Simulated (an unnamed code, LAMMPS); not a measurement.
# Zn2+ BF4- in dimethoxyethane and tetrahydrofuran at 540 K (85 atoms): cheaper and dearer calculations compared, part 2 of 3

One fixed geometry of Zn2+ BF4- in dimethoxyethane and tetrahydrofuran at 540 K (85 atoms) is solved on a ladder of settings. A setting counts as converged where the r.m.s. difference of forces stays under 1 % of the r.m.s. force.

unnamed code; Kohn-Sham DFT, PBE+D3(BJ), PAW (set soft_2), plane waves.

The cell: 20 C, 8 O, 46 H, 2 B, 8 F and 1 Zn. The network of contacts between molecules at the start is that of the classical potential that made the cell. The density was typed from a rule of thumb and may lie off the real one at this temperature. Only the Γ point is sampled in the main run, in a cell whose shortest periodic width is 10 Å.

So far. Step 4 (Own harder PAW set (1050 eV)): Forces differ from the reference by 10 meV/Å r.m.s., 0.83 % of their size.

### Step 5. Functional LDA (no dispersion)

LDA has no gradient correction and tends to overbind. Besides, the dispersion term is dropped.

This step: Kohn-Sham DFT, LDA, PAW (set soft_2), plane waves (unnamed code).

File input.yaml:

```yaml
crystal:
  lattice:
    - [10.20225, 0.0, 0.0]
    - [0.0, 10.20225, 0.0]
    - [0.0, 0.0, 10.20225]
  atoms:
    [... the 85 atom lines of step 3 ...]
kpoints:
  mp_grid: { grid: [1, 1, 1] }
hamiltonian:
  xc: lda
scf:
  occupations: { method: fixed }
output:
  forces: true
  stress: true
  populations: true
  dos:
    method: { smearing: { sigma: 0.15 } }
    de: 0.1
    projected: { site_lists: { B: [B], C: [C], F: [F], H: [H], O: [O] } }
  eigenvalues: true
```

On the command line:

```sh
dft run input.yaml --threads 4 --pin off --max-ram 8192MiB --backend cpu --events-out ev --progress --plain --runs-dir out
```

What it wrote:

```text
[...]
Crystal: 85 atoms, lattice volume = 1061.910 Å³
Basis set: ecut = 420 eV, 20719 PW (Γ)
Bands: 209, of which v1, the nominal top of the filled ones, is band 124 counted from 1 (123 counted from 0)
Symmetry: 1 space group operations
[...]
k-points: 1
[...]
SCF iter   1: F=—  HF=-19914.750083 eV  |F-HF|=—  |Δ(HF+E_count)|=         —  Δρ=1.02e-2  dr2=1.03e0  ethr=1.77e-3  ⟨swp⟩=5.0  Hψ=724  notcnv=0  defer=83
[...]
SCF iter  10: F=—  HF=-19914.398354 eV  |F-HF|=—  |Δ(HF+E_count)|=   2.08e-6  Δρ=3.07e-6  dr2=1.25e-7  ethr=4.03e-11  ⟨swp⟩=21.0  Hψ=1825  notcnv=0
SCF iter  11: F=-19914.398355 eV  HF=-19914.398355 eV  |F-HF|=2.14e-8  |Δ(HF+E_count)|=   2.76e-7  Δρ=2.02e-6  dr2=3.88e-8  ethr=4.03e-11  ⟨swp⟩=5.0  Hψ=753  notcnv=0
SCF 1 converged in 11 iterations: F = -19914.398355 eV  dr2 = 3.88e-8
[...]
SCF converged after 11 iterations
Free energy (F): -19914.398355 eV
[...]
Internal energy: -19914.398355 eV  (E = F + TS)
E sigma→0 (E₀):  -19914.398355 eV
Fermi energy:    -1.366060 eV
[...]
Σ components = -19914.398355   (vs F -19914.398355, Δ=0.00e0)
--- Forces (eV/Å), atoms counted from 1 ---
  atom   1  C     -1.71644455    -0.27740499    -0.40537685
  atom   2  O     -1.12729908    -2.30113735     2.65373110
  atom   3  C     -0.26189799     0.76823009    -1.86264844
  atom   4  C      2.58439714    -0.85177066     0.04512771
[...]
atom  85  Zn    -2.56501732    -1.14091974    -0.32054006
  max |Σ_I F_I| component: 4.00e-4 eV/Å
--- Stress (GPa, compression-positive) ---
        0.546173       1.336468      -1.180971
        1.336468       1.458966       0.305058
       -1.180971       0.305058       0.359750
  P = ⅓ Tr σ = 0.7883 GPa (7.883 kbar)
--- Band table (eV) ---
[...]
--- Löwdin populations: 85 sites ---
  site symbol       q [e]
     0      C      4.2625
     1      O      6.4012
     2      C      4.1038
[...]
84     Zn     10.4360
  spilling = 0.011258 (of n_electrons = 248.000000)
```

It took 16 s on 4 threads of Arm Neoverse N1, shared host; peak memory 1 GiB; 58 s of CPU time.

Keys that differ from the reference: hamiltonian.dispersion removed and hamiltonian.xc = "lda".

Forces differ from the reference by 287 meV/Å r.m.s., 23 % of their size; the pressure by -1.9 GPa and the gap by -0.26 eV.

### Step 6. Functional HSE06+D3(BJ)

HSE06 mixes in a quarter of exact exchange at short range, which counters self-interaction, at a higher cost. Besides, the parameters of the dispersion term change with the functional.

This step: Kohn-Sham DFT, HSE06+D3(BJ), PAW (set soft_2), plane waves (unnamed code).

input.yaml: that of step 5 with these lines changed.

```diff
@@ -10,3 +10,4 @@
 hamiltonian:
-  xc: lda
+  xc: hse06
+  dispersion: d3bj
 scf:
```

What it wrote:

```text
Warning: output.stress: scf.convergence.dr2_threshold = 1e-7 eV (the SCF's general default) is looser than the 1.6e-9 eV advised for a printed stress (1e-10 eV for each atom of the cell: 85, of which 16 are counted). What an SCF threshold leaves in a stress goes as its square root, and in the free energy as the threshold itself, and one threshold admits the most on a small cell: [...]
Warning: output.stress: scf.exx.energy_threshold = 1e-6 eV is looser than the 1.6e-7 eV advised for a stress under a hybrid functional (1e-8 eV for each atom of the cell: 85, of which 16 are counted). Every SCF of the exchange loop can meet its threshold on dr2 while the loop round them stops early: [...]
exact exchange: scf.exx.singularity resolves to wigner_seitz, which cuts the screened interaction at the faces of the exchange supercell's Wigner-Seitz cell, so that each pair interacts once, at the shortest of its separations (the periodic images that this leaves out come, [...]
[...]
davidson cushion auto → on  (no smearing: the cushion is to keep the highest requested band from converging to the state above it; pin scf.eigensolver.cushion to override)
Crystal: 85 atoms, lattice volume = 1061.910 Å³
Basis set: ecut = 420 eV, 20719 PW (Γ), exchange–correlation on 144×144×144 points (8 copies of the dense FFT grid, shifted against one another)
Bands: 209, of which v1, the nominal top of the filled ones, is band 124 counted from 1 (123 counted from 0)
Symmetry: 1 space group operations
[...]
k-points: 1
[...]
SCF iter   1: F=—  HF=-20391.075578 eV  |F-HF|=—  |Δ(HF+E_count)|=         —  Δρ=5.40e-3  dr2=5.70e-1  ethr=1.77e-3  ⟨swp⟩=9.0  Hψ=1165  notcnv=0
[...]
iter 5 solved again at ethr=7.57e-8 eV; its pass at ethr=1.15e-6 eV (dr2=1.88e-4 eV) is discarded
SCF iter   5: F=-20390.900417 eV  HF=-20390.900433 eV  |F-HF|=1.57e-5  |Δ(HF+E_count)|=   3.33e-4  Δρ=1.71e-4  dr2=1.92e-4  ethr=7.57e-8  ⟨swp⟩=3.0  Hψ=1052  notcnv=0
SCF 1 stopped early in 5 iterations: F = -20390.900417 eV  dr2 = 1.92e-4
[...]
Exchange kernel: α = 0.2500, screened, ω = 0.2079 Å⁻¹, Wigner–Seitz truncation, v(0) = 915.3786 eV·Å³, q-mesh 1×1×1, nearest image of the exchange supercell L = 10.20 Å, pair-density grid 50×50×50, without the augmentation charges, whose exchange is taken in its separable form (sized by the pseudopotential files, 72×72×72 at the most)
Frozen-core exchange: fock
SCF iter   1: F=—  HF=-20391.124529 eV  |F-HF|=—  |Δ(HF+E_count)|=         —  Δρ=6.70e-3  dr2=3.28e-1  ethr=7.76e-7  ⟨swp⟩=10.0  Hψ=1302  notcnv=0
[...]
SCF iter   6: F=—  HF=-20391.071948 eV  |F-HF|=—  |Δ(HF+E_count)|=   2.01e-3  Δρ=2.51e-4  dr2=4.57e-4  ethr=2.79e-8  ⟨swp⟩=7.0  Hψ=881  notcnv=0
SCF iter   7: F=-20391.071771 eV  HF=-20391.071779 eV  |F-HF|=7.88e-6  |Δ(HF+E_count)|=   1.69e-4  Δρ=3.79e-5  dr2=1.61e-5  ethr=2.79e-8  ⟨swp⟩=4.0  Hψ=787  notcnv=0
SCF 2 stopped early in 7 iterations: F = -20391.071771 eV  dr2 = 1.61e-5
  Residual-converged pass: ⟨swp⟩=3.0  Hψ=417  notcnv=0  max |occ|·‖R‖ = 6.4e-6 eV (tolerance 6.7e-6 eV)  dr2=1.61e-5  dr2_onsite=1.11e-6  max |Δocc| = 0.0e0
[...]
hybrid outer 1: dexx = +7.205e-2 eV, tail = 1.21e-4 eV
[...]
Frozen-core exchange: fock
SCF iter   1: F=—  HF=-20391.071200 eV  |F-HF|=—  |Δ(HF+E_count)|=         —  Δρ=4.20e-5  dr2=1.32e-5  ethr=2.44e-7  ⟨swp⟩=6.0  Hψ=547  notcnv=0
[...]
SCF iter   5: F=-20391.071198 eV  HF=-20391.071198 eV  |F-HF|=4.00e-10  |Δ(HF+E_count)|=   3.96e-9  Δρ=5.64e-7  dr2=3.39e-9  ethr=6.46e-12  ⟨swp⟩=4.0  Hψ=600  notcnv=0
SCF 3 converged in 5 iterations: F = -20391.071198 eV  dr2 = 3.39e-9
[...]
hybrid outer 2: dexx = +1.879e-6 eV, tail = 2.66e-8 eV, Δε = 3.05e-3 eV (about 5.29e-5 eV left of the loop's levels), ΔF = 1.11e-2 eV/Å (tail 9.22e-4)
hybrid SCF converged: 2 outer / 12 inner (+5 warm-up), last move |dexx| = 1.88e-6 eV, tail = 2.66e-8 eV
Stability not checked: this state was not tested for a lower state beside it, because the functional holds exact exchange (a hybrid, or Hartree-Fock), whose exchange loop this test does not read (fock_operator; see scf.lower_state_search)
Free energy (F): -20391.071198 eV
Frozen-core exchange: fock
[...]
Internal energy: -20391.071198 eV  (E = F + TS)
E sigma→0 (E₀):  -20391.071198 eV
Fermi energy:    -2.400120 eV
[...]
Σ components = -20391.071198   (vs F -20391.071198, Δ=0.00e0)
--- Forces (eV/Å), atoms counted from 1 ---
  atom   1  C     -1.59895527    -0.81914439    -0.78715753
  atom   2  O     -1.21344408    -2.68439369     2.98969982
  atom   3  C     -0.32994580     0.59120954    -1.11962352
  atom   4  C      1.95206513    -1.06628940    -0.24361775
[...]
atom  85  Zn    -2.64348028    -1.17119084    -0.37887352
  max |Σ_I F_I| component: 1.46e-4 eV/Å
--- Stress (GPa, compression-positive) ---
        0.446165       1.672274      -0.992237
        1.672276       1.409548       0.222142
       -0.992235       0.222141       0.364040
  P = ⅓ Tr σ = 0.7399 GPa (7.399 kbar)
--- Band table (eV) ---
[...]
--- Löwdin populations: 85 sites ---
  site symbol       q [e]
     0      C      4.2078
     1      O      6.4382
     2      C      4.0645
[...]
84     Zn     10.3938
  spilling = 0.012334 (of n_electrons = 248.000000)
```

The job ended after 3 min (4 threads; peak memory 2.5 GiB; 11 min of CPU time).

The program notes that the exchange threshold is loose for the stress and the SCF threshold is loose for the stress.

Forces differ from the reference by 208 meV/Å r.m.s., 17 % of their size; the pressure by -2.0 GPa and the gap by +1.6 eV.

The run gave:

```yaml
free_energy: -20391.0712 eV
free_energy_per_atom: -239.8950 eV/atom
scf_cycles: 17
pressure: 0.7399 GPa
r_m_s_force_component: 1.262 eV/Å
longest_force: 6.338 eV/Å
fermi_energy: -2.4 eV
spacing_of_highest_filled_and_lowest_empty_level: 5.692 eV
spilling_of_the_projection: 0.01233
```

Length of the force by element and coordination:

```csv
element,coordination,atoms,mean length of the force (eV/Å),spread,least,most
B,all,2,2.25,0.608,1.64,2.85
C,all,20,2.55,1.10,0.718,5.47
F,all,8,1.65,0.942,0.389,3.09
F,1,7,1.45,0.822,0.389,2.76
F,2,1,3.09,0,3.09,3.09
H,all,46,1.38,0.771,0.218,4.17
O,all,8,2.90,1.66,0.860,6.34
O,2,4,2.01,0.818,0.860,2.94
O,3,4,3.78,1.81,1.31,6.34
Zn,all,1,2.92,0,2.92,2.92
```

Löwdin charges by element and coordination (they lack the spilled electrons, 0.036 e an atom on average):

| element | coordination | atoms | mean charge (e) | spread | least | most |
| --- | --- | --- | --- | --- | --- | --- |
| B | all | 2 | 0.962 | 0.0063 | 0.955 | 0.968 |
| C | all | 20 | -0.144 | 0.0853 | -0.267 | -0.0303 |
| F | all | 8 | -0.414 | 0.0264 | -0.462 | -0.374 |
| F | 1 | 7 | -0.408 | 0.0209 | -0.442 | -0.374 |
| F | 2 | 1 | -0.462 | 0 | -0.462 | -0.462 |
| H | all | 46 | 0.194 | 0.0261 | 0.128 | 0.243 |
| O | all | 8 | -0.400 | 0.0344 | -0.450 | -0.354 |
| O | 2 | 4 | -0.368 | 0.0093 | -0.381 | -0.354 |
| O | 3 | 4 | -0.432 | 0.0144 | -0.450 | -0.410 |
| Zn | all | 1 | 1.61 | 0 | 1.61 | 1.61 |

Density of states as counts of states in windows of 1 eV (from the Fermi level), total and the larger projections:

| from (eV) | to (eV) | total | C p | F p | H s | O p | C s |
| --- | --- | --- | --- | --- | --- | --- | --- |
| -14 | -13 | 4.1 | 0.2 | 0.0 | 0.9 | 0.8 | 1.9 |
| -13 | -12 | 5.9 | 0.4 | 0.0 | 1.6 | 1.0 | 2.4 |
| -12 | -11 | 8.3 | 1.4 | 0.1 | 2.1 | 0.9 | 2.6 |
| -11 | -10 | 10.2 | 2.4 | 1.3 | 2.0 | 1.1 | 2.3 |
| -10 | -9 | 5.4 | 1.6 | 0.0 | 1.1 | 1.2 | 0.6 |
| -9 | -8 | 9.8 | 3.2 | 1.1 | 1.2 | 2.4 | 0.3 |
| -8 | -7 | 17.9 | 4.7 | 4.8 | 1.8 | 2.8 | 0.3 |
| -7 | -6 | 25.8 | 9.7 | 3.7 | 3.8 | 4.3 | 0.4 |
| -6 | -5 | 26.6 | 9.8 | 5.9 | 4.5 | 4.1 | 0.2 |
| -5 | -4 | 18.9 | 6.5 | 5.7 | 3.3 | 2.2 | 0.1 |
| -4 | -3 | 28.5 | 9.8 | 12.3 | 4.1 | 1.3 | 0.1 |
| -3 | -2 | 21.5 | 6.0 | 5.3 | 4.2 | 5.0 | 0.1 |
| -2 | -1 | 13.0 | 2.1 | 4.4 | 2.1 | 4.0 | 0.0 |
| -1 | 0 | 6.9 | 0.8 | 0.0 | 1.3 | 4.7 | 0.0 |
| 0 | 1 | 1.1 | 0.1 | 0.0 | 0.2 | 0.7 | 0.0 |
| 1 | 5 | 0.0 | 0.0 | 0.0 | 0.0 | 0.0 | 0.0 |

With fixed occupations the program's Fermi level is the highest filled level; weight inside the gap is the broadening of levels at its edges.

Between -26 and -14 eV lie 41 more states.

Not all projections were asked for or kept, so they needn't add up to the total.

The levels nearest the highest filled one (over half full), pooled over k-points and spins:

| level less the highest filled one (eV) | occupation |
| --- | --- |
| -1.54 | 2 |
| -1.29 | 2 |
| -0.641 | 2 |
| -0.350 | 2 |
| -0.257 | 2 |
| 0 | 2 |
| 5.69 | 0 |
| 6.05 | 0 |
| 6.35 | 0 |
| 6.45 | 0 |
| 6.56 | 0 |
| 6.80 | 0 |

### Step 7. Support functions medium

The cell is solved in localised support functions. Besides, the program derives a nominal cutoff of 631 eV for this run, against the reference's 420.

This step: Kohn-Sham DFT, PBE+D3(BJ), PAW (set soft_2), localised support functions (medium) (unnamed code).

input.yaml, the sections that differ from step 6:

```yaml
hamiltonian:
  xc: pbe
  dispersion: d3bj
scf:
  occupations: { method: fixed }
  eigensolver: { kind: { support_functions: { accuracy: medium } } }
  max_iter: 150
output:
  forces: true
  stress: true
  populations: true
  dos:
    method: { smearing: { sigma: 0.1 } }
    de: 0.1
    projected: { site_lists: { B: [B], C: [C], F: [F], H: [H], O: [O] } }
  eigenvalues: true
# crystal, kpoints: as in step 6
```

What it wrote:

```text
Warning: scf.eigensolver.kind.support_functions: disabling space-group detection — the functions' gradient is summed over unrotated k-points, so no spatial operation reduces the k-mesh or symmetrises the density; time reversal is kept, so that k and −k are solved as one point where they differ and the mesh holds both, and exact exchange and, on two spinor components, a DFT+U term hold to it where the run has them: [...]
Warning: basis.ecutwfc = 631 eV, auto-derived: no grid that the accuracy of the support functions lays serves the files at the lower one that their records recommend; a deck with other species or settings can derive another value
settings of this run that can trade accuracy for cost: scf.eigensolver.kind.support_functions [...]
[...]
Crystal: 85 atoms, lattice volume = 1061.910 Å³
Basis set: ecut = 631 eV, 38161 PW (Γ), exchange–correlation on 180×180×180 points (8 copies of the dense FFT grid, shifted against one another)
Bands: 149, of which v1, the nominal top of the filled ones, is band 124 counted from 1 (123 counted from 0)
Symmetry: 1 space group operations
k-points: 1
[...]
SCF iter   1: F=—  HF=-20455.171189 eV  |F-HF|=—  |Δ(HF+E_count)|=         —  Δρ=2.13e-1  dr2=1.05e3  ethr=1.00e-1
[...]
SCF iter  18: F=—  HF=-20391.918248 eV  |F-HF|=—  |Δ(HF+E_count)|=   6.25e-4  Δρ=1.58e-5  dr2=1.78e-6  ethr=1.92e-9  κ⁻¹=9.1e-5(r=7)
SCF iter  19: F=-20391.918784 eV  HF=-20391.918785 eV  |F-HF|=5.91e-7  |Δ(HF+E_count)|=   5.37e-4  Δρ=1.07e-5  dr2=7.97e-7  ethr=7.18e-10
SCF 1 converged in 19 iterations: F = -20391.928414 eV  dr2 = 7.97e-7
[...]
output.dos: on the support functions the solved levels are converged up to 6.157 eV from the Fermi level, so that the curves end at 5.512 eV, below the run's highest bands: a larger scf.n_extra_bands or scf.max_iter (beside forces or a stress its default or more) can extend them
SCF converged after 19 iterations
[...]
Free energy (F): -20391.928414 eV
[...]
Internal energy: -20391.928414 eV  (E = F + TS)
E sigma→0 (E₀):  -20391.928414 eV
Fermi energy:    -1.216752 eV
[...]
Σ components = -20391.928414   (vs F -20391.928414, Δ=0.00e0)
--- Forces (eV/Å), atoms counted from 1 ---
  atom   1  C     -1.51111810    -1.06238097    -0.73206955
  atom   2  O     -0.82530102    -2.28727155     2.92816703
  atom   3  C     -0.58023557     0.51646943    -1.01774697
  atom   4  C      1.78950712    -1.27994238    -0.04007261
[...]
atom  85  Zn    -2.68403254    -1.06382131    -0.36814055
  max |Σ_I F_I| component: 2.27e-3 eV/Å
--- Stress (GPa, compression-positive) ---
        2.457239       1.647617      -0.982093
        1.647619       3.403608       0.291352
       -0.982088       0.291350       2.271244
  P = ⅓ Tr σ = 2.7107 GPa (27.107 kbar)
--- Band table (eV) ---
[...]
--- Löwdin populations: 85 sites ---
  site symbol       q [e]
     0      C      4.2250
     1      O      6.4122
     2      C      4.0789
[...]
84     Zn     10.4175
  spilling = 0.012106 (of n_electrons = 248.000000)
[...]
```

The job ended after 3.8 min (4 threads; peak memory 2.6 GiB; 15 min of CPU time).

The program notes that the band table was not solved further than the SCF left it and it switched symmetry off.

Keys that differ from the reference: support_functions.accuracy = "medium" and scf.max_iter = 150.

Forces differ from the reference by 5.6 meV/Å r.m.s., 0.46 % of their size, within a tolerance of 1 %; the energy by -4.4 meV/atom and the pressure by -0.025 GPa.

### Step 8. Cutoff 600 eV

A higher cutoff tests whether the basis of the reference is converged. It goes from 420 to 600 eV.

This step: Kohn-Sham DFT, PBE+D3(BJ), PAW (set soft_2), plane waves (unnamed code).

input.yaml, the sections that differ from step 7:

```yaml
scf:
  occupations: { method: fixed }
output:
  forces: true
  stress: true
  populations: true
  dos:
    method: { smearing: { sigma: 0.15 } }
    de: 0.1
    projected: { site_lists: { B: [B], C: [C], F: [F], H: [H], O: [O] } }
  eigenvalues: true
basis:
  ecutwfc: "600 eV"
# crystal, kpoints, hamiltonian: as in step 7
```

What it wrote:

```text
[...]
Crystal: 85 atoms, lattice volume = 1061.910 Å³
Basis set: ecut = 600 eV, 35513 PW (Γ), exchange–correlation on 180×180×180 points (8 copies of the dense FFT grid, shifted against one another)
Bands: 209, of which v1, the nominal top of the filled ones, is band 124 counted from 1 (123 counted from 0)
Symmetry: 1 space group operations
[...]
k-points: 1
[...]
SCF iter   1: F=—  HF=-20392.030911 eV  |F-HF|=—  |Δ(HF+E_count)|=         —  Δρ=5.56e-3  dr2=5.79e-1  ethr=1.77e-3  ⟨swp⟩=5.0  Hψ=744  notcnv=0  defer=83
[...]
SCF iter   9: F=—  HF=-20391.848742 eV  |F-HF|=—  |Δ(HF+E_count)|=   1.53e-7  Δρ=6.96e-6  dr2=4.49e-7  ethr=7.76e-10  ⟨swp⟩=2.0  Hψ=254  notcnv=0  defer=83
SCF iter  10: F=-20391.848742 eV  HF=-20391.848742 eV  |F-HF|=2.30e-9  |Δ(HF+E_count)|=   3.59e-8  Δρ=2.02e-6  dr2=4.65e-8  ethr=4.03e-11  ⟨swp⟩=20.0  Hψ=1936  notcnv=0
SCF 1 converged in 10 iterations: F = -20391.848742 eV  dr2 = 4.65e-8
[...]
SCF converged after 10 iterations
Free energy (F): -20391.848742 eV
[...]
Internal energy: -20391.848742 eV  (E = F + TS)
E sigma→0 (E₀):  -20391.848742 eV
Fermi energy:    -1.216889 eV
[...]
Σ components = -20391.848742   (vs F -20391.848742, Δ=0.00e0)
--- Forces (eV/Å), atoms counted from 1 ---
  atom   1  C     -1.51076280    -1.06229812    -0.73237408
  atom   2  O     -0.82358331    -2.28642838     2.92811743
  atom   3  C     -0.58123676     0.51676988    -1.01814438
  atom   4  C      1.79010273    -1.28045536    -0.03951929
[...]
atom  85  Zn    -2.68418406    -1.06265519    -0.36866494
  max |Σ_I F_I| component: 1.06e-4 eV/Å
--- Stress (GPa, compression-positive) ---
        2.460984       1.647388      -0.982583
        1.647390       3.408777       0.291369
       -0.982580       0.291367       2.275681
  P = ⅓ Tr σ = 2.7151 GPa (27.151 kbar)
--- Band table (eV) ---
[...]
--- Löwdin populations: 85 sites ---
  site symbol       q [e]
     0      C      4.2250
     1      O      6.4121
     2      C      4.0789
[...]
84     Zn     10.4175
  spilling = 0.012105 (of n_electrons = 248.000000)
```

The job ended after 27 s (4 threads; peak memory 1.7 GiB; 1.7 min of CPU time).

Forces differ from the reference by 5.1 meV/Å r.m.s., 0.42 % of their size, within a tolerance of 1 %; the energy by -3.4 meV/atom and the pressure by -0.020 GPa.

(Continued in part 3 of 3.)

[Logs are printed without paths, hosts, clocks, repeated set-up lines and the standing remarks that a program may print on its own settings, such as how far it seeks lower states.]

[Hosts, paths, dates, database ids (printed as entryN), source tags and the programs' standing remarks are cut or masked in the printed files.]
